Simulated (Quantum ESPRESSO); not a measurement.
# MgS (Niningerite): modes at Γ and the response to a field, part 4 of 5

Which modes does MgS (Niningerite) have at the zone centre?

Quantum ESPRESSO 7.5; DFT PBE, scalar-relativistic, plane waves, GBRV ultrasoft pseudopotentials.

So far. Step 6 (Zone-centre analysis): The rule moves no optical mode by more than 0.1 cm⁻¹. Step 8 (The LO-TO splitting (1 0 0)): The field moves one mode, from 225 to 389 cm⁻¹; the others stay.

## 10. Zone-centre response, volume × 0.94

It starts from a fresh copy of the ground state of step 9.

File ph.in:

```
phonons
&inputph
   prefix = 'x'
   outdir = './tmp'
   fildyn = 's.dyn'
   tr2_ph = 1.0d-18
   epsil = .true.
/
0.000000000000 0.000000000000 0.000000000000
```

On the command line:

```bash
OMP_NUM_THREADS=1 mpirun -n 4 ph.x -nk 4 -in ph.in > ph.out
```

The program printed:

```text
[banners, grids, parts of the stress and lines that vanish by symmetry left out]
[banner, memory and clock lines left out]
Program PHONON v.7.5

     ./tmp/x.save/

     IMPORTANT: XC functional enforced from input :
     Exchange-correlation= PBE
                           (   1   4   3   4   0   0   0)
     Any further DFT definition will be discarded
     Please, verify this is what you really want

     G-vector sticks info

     Reading collected, re-writing distributed wavefunctions in ./tmp/

     Number and degeneracy of irreps per q-point
       N         xq(1)         xq(2)         xq(3)   N irreps
       1   0.000000000   0.000000000   0.000000000       2
        3   3

     Calculation of q =    0.0000000   0.0000000   0.0000000

     phonons

     bravais-lattice index     =            2
     lattice parameter (alat)  =       9.6772  a.u.
     unit-cell volume          =     226.5658 (a.u.)^3
     number of atoms/cell      =            2
     number of atomic types    =            2
     kinetic-energy cut-off    =      55.0000  Ry
     charge density cut-off    =     440.0000  Ry
     convergence threshold     =      1.0E-18
     beta                      =       0.7000
     number of iterations used =            4
     Exchange-correlation= PBE
                           (   1   4   3   4   0   0   0)

     celldm(1)=    9.67724  celldm(2)=    0.00000  celldm(3)=    0.00000
     celldm(4)=    0.00000  celldm(5)=    0.00000  celldm(6)=    0.00000

     crystal axes: (cart. coord. in units of alat)
               a(1) = ( -0.5000  0.0000  0.5000 )
               a(2) = (  0.0000  0.5000  0.5000 )
               a(3) = ( -0.5000  0.5000  0.0000 )

     reciprocal axes: (cart. coord. in units 2 pi/alat)
               b(1) = ( -1.0000 -1.0000  1.0000 )
               b(2) = (  1.0000  1.0000  1.0000 )
               b(3) = ( -1.0000  1.0000 -1.0000 )

     Atoms inside the unit cell:

     Cartesian axes

     site n.  atom      mass           positions (alat units)
        1  Mg     24.3050   tau(    1) = (    0.00000    0.00000    0.00000  )
        2  S      32.0600   tau(    2) = (   -0.50000    0.50000    0.50000  )

     Computing dynamical matrix for
                    q = (   0.0000000   0.0000000   0.0000000 )

     49 Sym.Ops. (with q -> -q+G )

     G cutoff = 1043.7484  (  35341 G-vectors)     FFT grid: ( 45, 45, 45)
     G cutoff =  521.8742  (  12387 G-vectors)  smooth grid: ( 36, 36, 36)
     number of k points=    29
                       cart. coord. in units 2pi/alat
        k(    1) = (   0.0000000   0.0000000   0.0000000), wk =   0.0039062
        k(    2) = (  -0.1250000   0.1250000  -0.1250000), wk =   0.0312500
        k(    3) = (  -0.2500000   0.2500000  -0.2500000), wk =   0.0312500
        [... further k-points left out ...]

     PseudoPot. # 1 for Mg read from file:
     ./pseudo/Mg.upf
     Pseudo is Ultrasoft, Zval = 10.0
     Using radial grid of  821 points,  7 beta functions with:
                l(1) =   0
                l(2) =   0
                l(3) =   0
                l(4) =   1
                l(5) =   1
                l(6) =   2
                l(7) =   2
     Q(r) pseudized with  8 coefficients,  rinner =    1.200   1.200   1.200
                                                       1.200   1.200

     PseudoPot. # 2 for S  read from file:
     ./pseudo/S.upf
     Pseudo is Ultrasoft + core correction, Zval =  6.0
     Using radial grid of  907 points,  6 beta functions with:
                l(1) =   0
                l(2) =   0
                l(3) =   1
                l(4) =   1
                l(5) =   2
                l(6) =   2
     Q(r) pseudized with  8 coefficients,  rinner =    1.300   1.300   1.300
                                                       1.300   1.300

     Mode symmetry, O_h (m-3m)  point group:

     Electric field:
     Dielectric constant
     Born effective charges as d Force / d E

     Atomic displacements:
     There are    2 irreducible representations

     Representation     1      3 modes -  To be done

     Representation     2      3 modes -  To be done

     Alpha used in Ewald sum =   2.8000

     Electric Fields Calculation

      iter #   1   av.it.:   6.2
      thresh= 1.000E-02 alpha_mix =  0.700 |ddv_scf|^2 =  8.463E-08

      iter #   2   av.it.:  13.2
      thresh= 2.909E-05 alpha_mix =  0.700 |ddv_scf|^2 =  9.140E-09

      iter #   3   av.it.:  12.2
      thresh= 9.560E-06 alpha_mix =  0.700 |ddv_scf|^2 =  2.273E-10

      iter #   4   av.it.:  12.7
      thresh= 1.508E-06 alpha_mix =  0.700 |ddv_scf|^2 =  4.275E-13

      iter #   5   av.it.:  13.4
      thresh= 6.538E-08 alpha_mix =  0.700 |ddv_scf|^2 =  6.204E-15

      iter #   6   av.it.:  13.2
      thresh= 7.877E-09 alpha_mix =  0.700 |ddv_scf|^2 =  4.528E-17

      iter #   7   av.it.:  13.7
      thresh= 6.729E-10 alpha_mix =  0.700 |ddv_scf|^2 =  1.269E-18

      iter #   8   av.it.:  13.5
      thresh= 1.126E-10 alpha_mix =  0.700 |ddv_scf|^2 =  1.203E-20

     End of electric fields calculation

          Dielectric constant in cartesian axis

          (       5.467864982       0.000000000       0.000000000 )
          (       0.000000000       5.467864982      -0.000000000 )
          (       0.000000000      -0.000000000       5.467864982 )

          Effective charges (d Force / dE) in cartesian axis without acoustic sum rule applied (asr)

           atom    1  Mg    Mean Z*:        2.28824
      Ex  (        2.28824       -0.00000       -0.00000 )
      Ey  (       -0.00000        2.28824        0.00000 )
      Ez  (       -0.00000        0.00000        2.28824 )
           atom    2  S     Mean Z*:       -2.29709
      Ex  (       -2.29709        0.00000        0.00000 )
      Ey  (        0.00000       -2.29709        0.00000 )
      Ez  (       -0.00000        0.00000       -2.29709 )

          Effective charges Sum: Mean:       -0.00885
             -0.00885        0.00000       -0.00000
              0.00000       -0.00885        0.00000
             -0.00000        0.00000       -0.00885

          Effective charges (d Force / dE) in cartesian axis with asr applied:
           atom    1  Mg    Mean Z*:        2.29267
      E*x (        2.29267       -0.00000       -0.00000 )
      E*y (       -0.00000        2.29267       -0.00000 )
      E*z (       -0.00000        0.00000        2.29267 )
           atom    2  S     Mean Z*:       -2.29267
      E*x (       -2.29267        0.00000        0.00000 )
      E*y (        0.00000       -2.29267        0.00000 )
      E*z (        0.00000       -0.00000       -2.29267 )

     Representation #   1 modes #   1   2   3

     Self-consistent Calculation

      iter #   1   av.it.:   6.2
      thresh= 1.000E-02 alpha_mix =  0.700 |ddv_scf|^2 =  1.192E-07

      iter #   2   av.it.:  13.8
      thresh= 3.453E-05 alpha_mix =  0.700 |ddv_scf|^2 =  1.182E-08

      iter #   3   av.it.:  12.7
      thresh= 1.087E-05 alpha_mix =  0.700 |ddv_scf|^2 =  2.332E-10

      iter #   4   av.it.:  13.3
      thresh= 1.527E-06 alpha_mix =  0.700 |ddv_scf|^2 =  3.875E-13

      iter #   5   av.it.:  14.3
      thresh= 6.225E-08 alpha_mix =  0.700 |ddv_scf|^2 =  5.623E-15

      iter #   6   av.it.:  13.3
      thresh= 7.499E-09 alpha_mix =  0.700 |ddv_scf|^2 =  3.751E-17

[...]
End of self-consistent calculation

     Convergence has been achieved

     Representation #   2 modes #   4   5   6

     Self-consistent Calculation

[...]
iter #   2   av.it.:  13.4
      thresh= 1.330E-04 alpha_mix =  0.700 |ddv_scf|^2 =  3.510E-08

      iter #   3   av.it.:  14.4
      thresh= 1.873E-05 alpha_mix =  0.700 |ddv_scf|^2 =  2.806E-09

      iter #   4   av.it.:  14.0
      thresh= 5.297E-06 alpha_mix =  0.700 |ddv_scf|^2 =  1.126E-10

      iter #   5   av.it.:  13.7
      thresh= 1.061E-06 alpha_mix =  0.700 |ddv_scf|^2 =  7.443E-13

      iter #   6   av.it.:  14.1
      thresh= 8.627E-08 alpha_mix =  0.700 |ddv_scf|^2 =  8.280E-16

      iter #   7   av.it.:  12.8
      thresh= 2.877E-09 alpha_mix =  0.700 |ddv_scf|^2 =  8.213E-17

      iter #   8   av.it.:  12.8
      thresh= 9.063E-10 alpha_mix =  0.700 |ddv_scf|^2 =  1.201E-19

     End of self-consistent calculation

     Convergence has been achieved

     Number of q in the star =    1
     List of q in the star:
          1   0.000000000   0.000000000   0.000000000

          Dielectric constant in cartesian axis

          (       5.467864982       0.000000000       0.000000000 )
          (       0.000000000       5.467864982      -0.000000000 )
          (       0.000000000      -0.000000000       5.467864982 )

          Effective charges (d Force / dE) in cartesian axis without acoustic sum rule applied (asr)

           atom    1  Mg    Mean Z*:        2.28824
      Ex  (        2.28824       -0.00000       -0.00000 )
      Ey  (       -0.00000        2.28824        0.00000 )
      Ez  (       -0.00000        0.00000        2.28824 )
           atom    2  S     Mean Z*:       -2.29709
      Ex  (       -2.29709        0.00000        0.00000 )
      Ey  (        0.00000       -2.29709        0.00000 )
      Ez  (       -0.00000        0.00000       -2.29709 )

          Effective charges Sum: Mean:       -0.00885
             -0.00885        0.00000       -0.00000
              0.00000       -0.00885        0.00000
             -0.00000        0.00000       -0.00885

          Effective charges (d Force / dE) in cartesian axis with asr applied:
           atom    1  Mg    Mean Z*:        2.29267
      E*x (        2.29267       -0.00000       -0.00000 )
      E*y (       -0.00000        2.29267       -0.00000 )
      E*z (       -0.00000        0.00000        2.29267 )
           atom    2  S     Mean Z*:       -2.29267
      E*x (       -2.29267        0.00000        0.00000 )
      E*y (        0.00000       -2.29267        0.00000 )
      E*z (        0.00000       -0.00000       -2.29267 )

     Diagonalizing the dynamical matrix

     q = (    0.000000000   0.000000000   0.000000000 )

 **************************************************************************
     freq (    1) =       0.036575 [THz] =       1.220027 [cm-1]
     freq (    2) =       0.036575 [THz] =       1.220027 [cm-1]
     freq (    3) =       0.036575 [THz] =       1.220027 [cm-1]
     freq (    4) =       8.022666 [THz] =     267.607343 [cm-1]
     freq (    5) =       8.022666 [THz] =     267.607343 [cm-1]
     freq (    6) =       8.022666 [THz] =     267.607343 [cm-1]
 **************************************************************************

     Mode symmetry, O_h (m-3m)  point group:

     freq (   1-   3) =          1.2  [cm-1]   --> T_1u G_15  G_4- I
     freq (   4-   6) =        267.6  [cm-1]   --> T_1u G_15  G_4- I
```

The job ended after 68 s (4 MPI ranks of Intel Xeon Platinum 8375C at 2.90GHz (Ice Lake), shared host).

This step gave:

```yaml
miss_of_the_charge_sum_rule: 0.008850 e
largest_acoustic_frequency_at_the_zone_centre_before_the_sum_rule: 1.22 cm⁻¹
highest_optical_zone_centre_mode_no_lo_to_term: 267.6 cm⁻¹
lowest_optical_zone_centre_mode: 267.6 cm⁻¹
mean_high_frequency_dielectric_constant: 5.468
largest_born_charge_in_size_third_of_the_trace: 2.297 e
```

Born charge (rows field, columns displacement), before the sum rule (e), principal values of the symmetric part by kind of site:

| atom | atoms with these values | low | middle | high | mean |
| --- | --- | --- | --- | --- | --- |
| Mg1 | 1 | 2.29 | 2.29 | 2.29 | 2.29 |
| S2 | 1 | -2.30 | -2.30 | -2.30 | -2.30 |

In full for Mg1:

```
2.29 0.00 0.00
0.00 2.29 0.00
0.00 0.00 2.29
```

High-frequency dielectric tensor:

```
5.47 0.00 0.00
0.00 5.47 0.00
0.00 0.00 5.47
```

The highest optical mode without the LO-TO term lies at 267.6 cm⁻¹.

## 11. Self-consistent run for the response, volume × 0.97

File scf.in:

```
&control
   calculation = 'scf'
   prefix = 'x'
   outdir = './tmp'
   pseudo_dir = './pseudo'
   tprnfor = .true.
   tstress = .true.
/
&system
   ibrav = 2
   celldm(1) = 9.77911166
   nat = 2
   ntyp = 2
   ecutwfc = 55.0
   ecutrho = 440.0
   occupations = 'fixed'
   nbnd = 10
/
&electrons
   conv_thr = 1.0d-12
   mixing_beta = 0.7
   electron_maxstep = 100
/
ATOMIC_SPECIES
 Mg     24.3050  Mg.upf
 S      32.0600  S.upf
ATOMIC_POSITIONS crystal
 Mg     0.000000000   0.000000000   0.000000000
 S      0.500000000   0.500000000   0.500000000
K_POINTS automatic
 8 8 8 0 0 0
```

On the command line:

```bash
OMP_NUM_THREADS=1 mpirun -n 4 pw.x -nk 4 -in scf.in > scf.out
```

The program printed:

```text
[banners, grids, parts of the stress and lines that vanish by symmetry left out]
[banner, memory and clock lines left out]
Program PWSCF v.7.5

[...]
kinetic-energy cutoff     =      55.0000  Ry
     charge density cutoff     =     440.0000  Ry
     scf convergence threshold =      1.0E-12
[...]
Exchange-correlation=  SLA  PW   PBX  PBC
                           (   1   4   3   4   0   0   0)
[...]
48 Sym. Ops., with inversion, found
[...]
number of k points=    29
[...]
End of self-consistent calculation
[...]
highest occupied, lowest unoccupied level (ev):     6.4226    9.2460
!    total energy              =    -149.63339399 Ry
[...]
convergence has been achieved in  10 iterations
[...]
atom    1 type  1   force =    -0.00000000    0.00000000   -0.00000000
     atom    2 type  2   force =    -0.00000000   -0.00000000   -0.00000000
     Total force =     0.000000     Total SCF correction =     0.000000
[...]
total   stress  (Ry/bohr**3)                   (kbar)     P=       24.28
[...]
XML data file, charge density, pseudopotentials, collected wavefunctions
```

It took 5.6 s on 4 MPI ranks.

Numbers from this step:

```
volume per atom   : 17.32 Å³
pressure          : 2.428 GPa
gap on the k-mesh : 2.823 eV
```

## 12. Linear response at Γ, volume × 0.97

It starts from a fresh copy of the ground state of step 11.

ph.in is that of step 10.

On the command line:

```bash
OMP_NUM_THREADS=1 mpirun -n 4 ph.x -nk 4 -in ph.in > ph.out
```

The program printed:

```text
[banners, grids, parts of the stress and lines that vanish by symmetry left out]
[banner, memory and clock lines left out]
Program PHONON v.7.5

[...]
Exchange-correlation= PBE
                           (   1   4   3   4   0   0   0)
[...]
kinetic-energy cut-off    =      55.0000  Ry
     charge density cut-off    =     440.0000  Ry
     convergence threshold     =      1.0E-18
[...]
Exchange-correlation= PBE
                           (   1   4   3   4   0   0   0)
[...]
q = (   0.0000000   0.0000000   0.0000000 )
     49 Sym.Ops. (with q -> -q+G )
     G cutoff = 1065.8393  (  36325 G-vectors)     FFT grid: ( 48, 48, 48)
     G cutoff =  532.9197  (  12939 G-vectors)  smooth grid: ( 36, 36, 36)
     number of k points=    29
[...]
Mode symmetry, O_h (m-3m)  point group:
[...]
Dielectric constant
[...]
End of electric fields calculation
          Dielectric constant in cartesian axis
[...]
Ey  (        0.00000        2.31790        0.00000 )
      Ez  (       -0.00000        0.00000        2.31790 )
           atom    2  S     Mean Z*:       -2.32624
      Ex  (       -2.32624        0.00000       -0.00000 )
      Ey  (       -0.00000       -2.32624        0.00000 )
      Ez  (        0.00000        0.00000       -2.32624 )
          Effective charges Sum: Mean:       -0.00834
[...]
Effective charges (d Force / dE) in cartesian axis with asr applied:
           atom    1  Mg    Mean Z*:        2.32207
[...]
atom    2  S     Mean Z*:       -2.32207
[...]
q = (    0.000000000   0.000000000   0.000000000 )
[...]
freq (    1) =      -0.023421 [THz] =      -0.781237 [cm-1]
     freq (    2) =      -0.023421 [THz] =      -0.781237 [cm-1]
     freq (    3) =      -0.023421 [THz] =      -0.781237 [cm-1]
     freq (    4) =       7.377130 [THz] =     246.074576 [cm-1]
     freq (    5) =       7.377130 [THz] =     246.074576 [cm-1]
     freq (    6) =       7.377130 [THz] =     246.074576 [cm-1]
[...]
Mode symmetry, O_h (m-3m)  point group:
     freq (   1-   3) =         -0.8  [cm-1]   --> T_1u G_15  G_4- I
     freq (   4-   6) =        246.1  [cm-1]   --> T_1u G_15  G_4- I
```

The job ended after 71 s (4 MPI ranks).

Numbers from this step:

```yaml
miss_of_the_charge_sum_rule: 0.008340 e
largest_acoustic_frequency_at_the_zone_centre_before_the_sum_rule: -0.78 cm⁻¹
highest_optical_zone_centre_mode_no_lo_to_term: 246.1 cm⁻¹
lowest_optical_zone_centre_mode: 246.1 cm⁻¹
mean_high_frequency_dielectric_constant: 5.461
largest_born_charge_in_size_third_of_the_trace: 2.326 e
```

Born charge (rows field, columns displacement), before the sum rule (e), principal values of the symmetric part by kind of site:

| atom | atoms with these values | low | middle | high | mean |
| --- | --- | --- | --- | --- | --- |
| Mg1 | 1 | 2.32 | 2.32 | 2.32 | 2.32 |
| S2 | 1 | -2.33 | -2.33 | -2.33 | -2.33 |

In full for Mg1:

```
2.32 0.00 0.00
0.00 2.32 0.00
0.00 0.00 2.32
```

The highest optical mode without the LO-TO term lies at 246.1 cm⁻¹, -21.5 from the run before.

## 13. Ground state, volume × 1.03

scf.in: that of step 11 with these lines changed.

```diff
@@ -10,3 +10,3 @@
    ibrav = 2
-   celldm(1) = 9.77911166
+   celldm(1) = 9.97672272
    nat = 2
```

On the command line:

```bash
OMP_NUM_THREADS=1 mpirun -n 4 pw.x -nk 4 -in scf.in > scf.out
```

The program printed:

```text
[banners, grids, parts of the stress and lines that vanish by symmetry left out]
[banner, memory and clock lines left out]
Program PWSCF v.7.5

[...]
kinetic-energy cutoff     =      55.0000  Ry
     charge density cutoff     =     440.0000  Ry
     scf convergence threshold =      1.0E-12
[...]
Exchange-correlation=  SLA  PW   PBX  PBC
                           (   1   4   3   4   0   0   0)
[...]
48 Sym. Ops., with inversion, found
[...]
number of k points=    29
[...]
End of self-consistent calculation
[...]
highest occupied, lowest unoccupied level (ev):     5.7488    8.4423
!    total energy              =    -149.63347937 Ry
[...]
convergence has been achieved in  10 iterations
[...]
atom    1 type  1   force =     0.00000000    0.00000000    0.00000000
     atom    2 type  2   force =     0.00000000    0.00000000    0.00000000
     Total force =     0.000000     Total SCF correction =     0.000000
[...]
total   stress  (Ry/bohr**3)                   (kbar)     P=      -20.38
[...]
XML data file, charge density, pseudopotentials, collected wavefunctions
```

Run time: 5.6 s. Hardware: 4 MPI ranks.

Read from the output:

```yaml
volume_per_atom: 18.39 Å³
pressure: -2.038 GPa
gap_on_the_k_mesh: 2.693 eV
```

[end of part 4 of 5]

[Host names and launcher messages were left out of these logs when they were recorded.]

[Logs are printed without paths, hosts, clocks, repeated set-up lines and the standing remarks that a program may print on its own settings, such as how far it seeks lower states.]

[Hosts, paths, dates, database ids (printed as entryN), source tags and the programs' standing remarks are cut or masked in the printed files.]
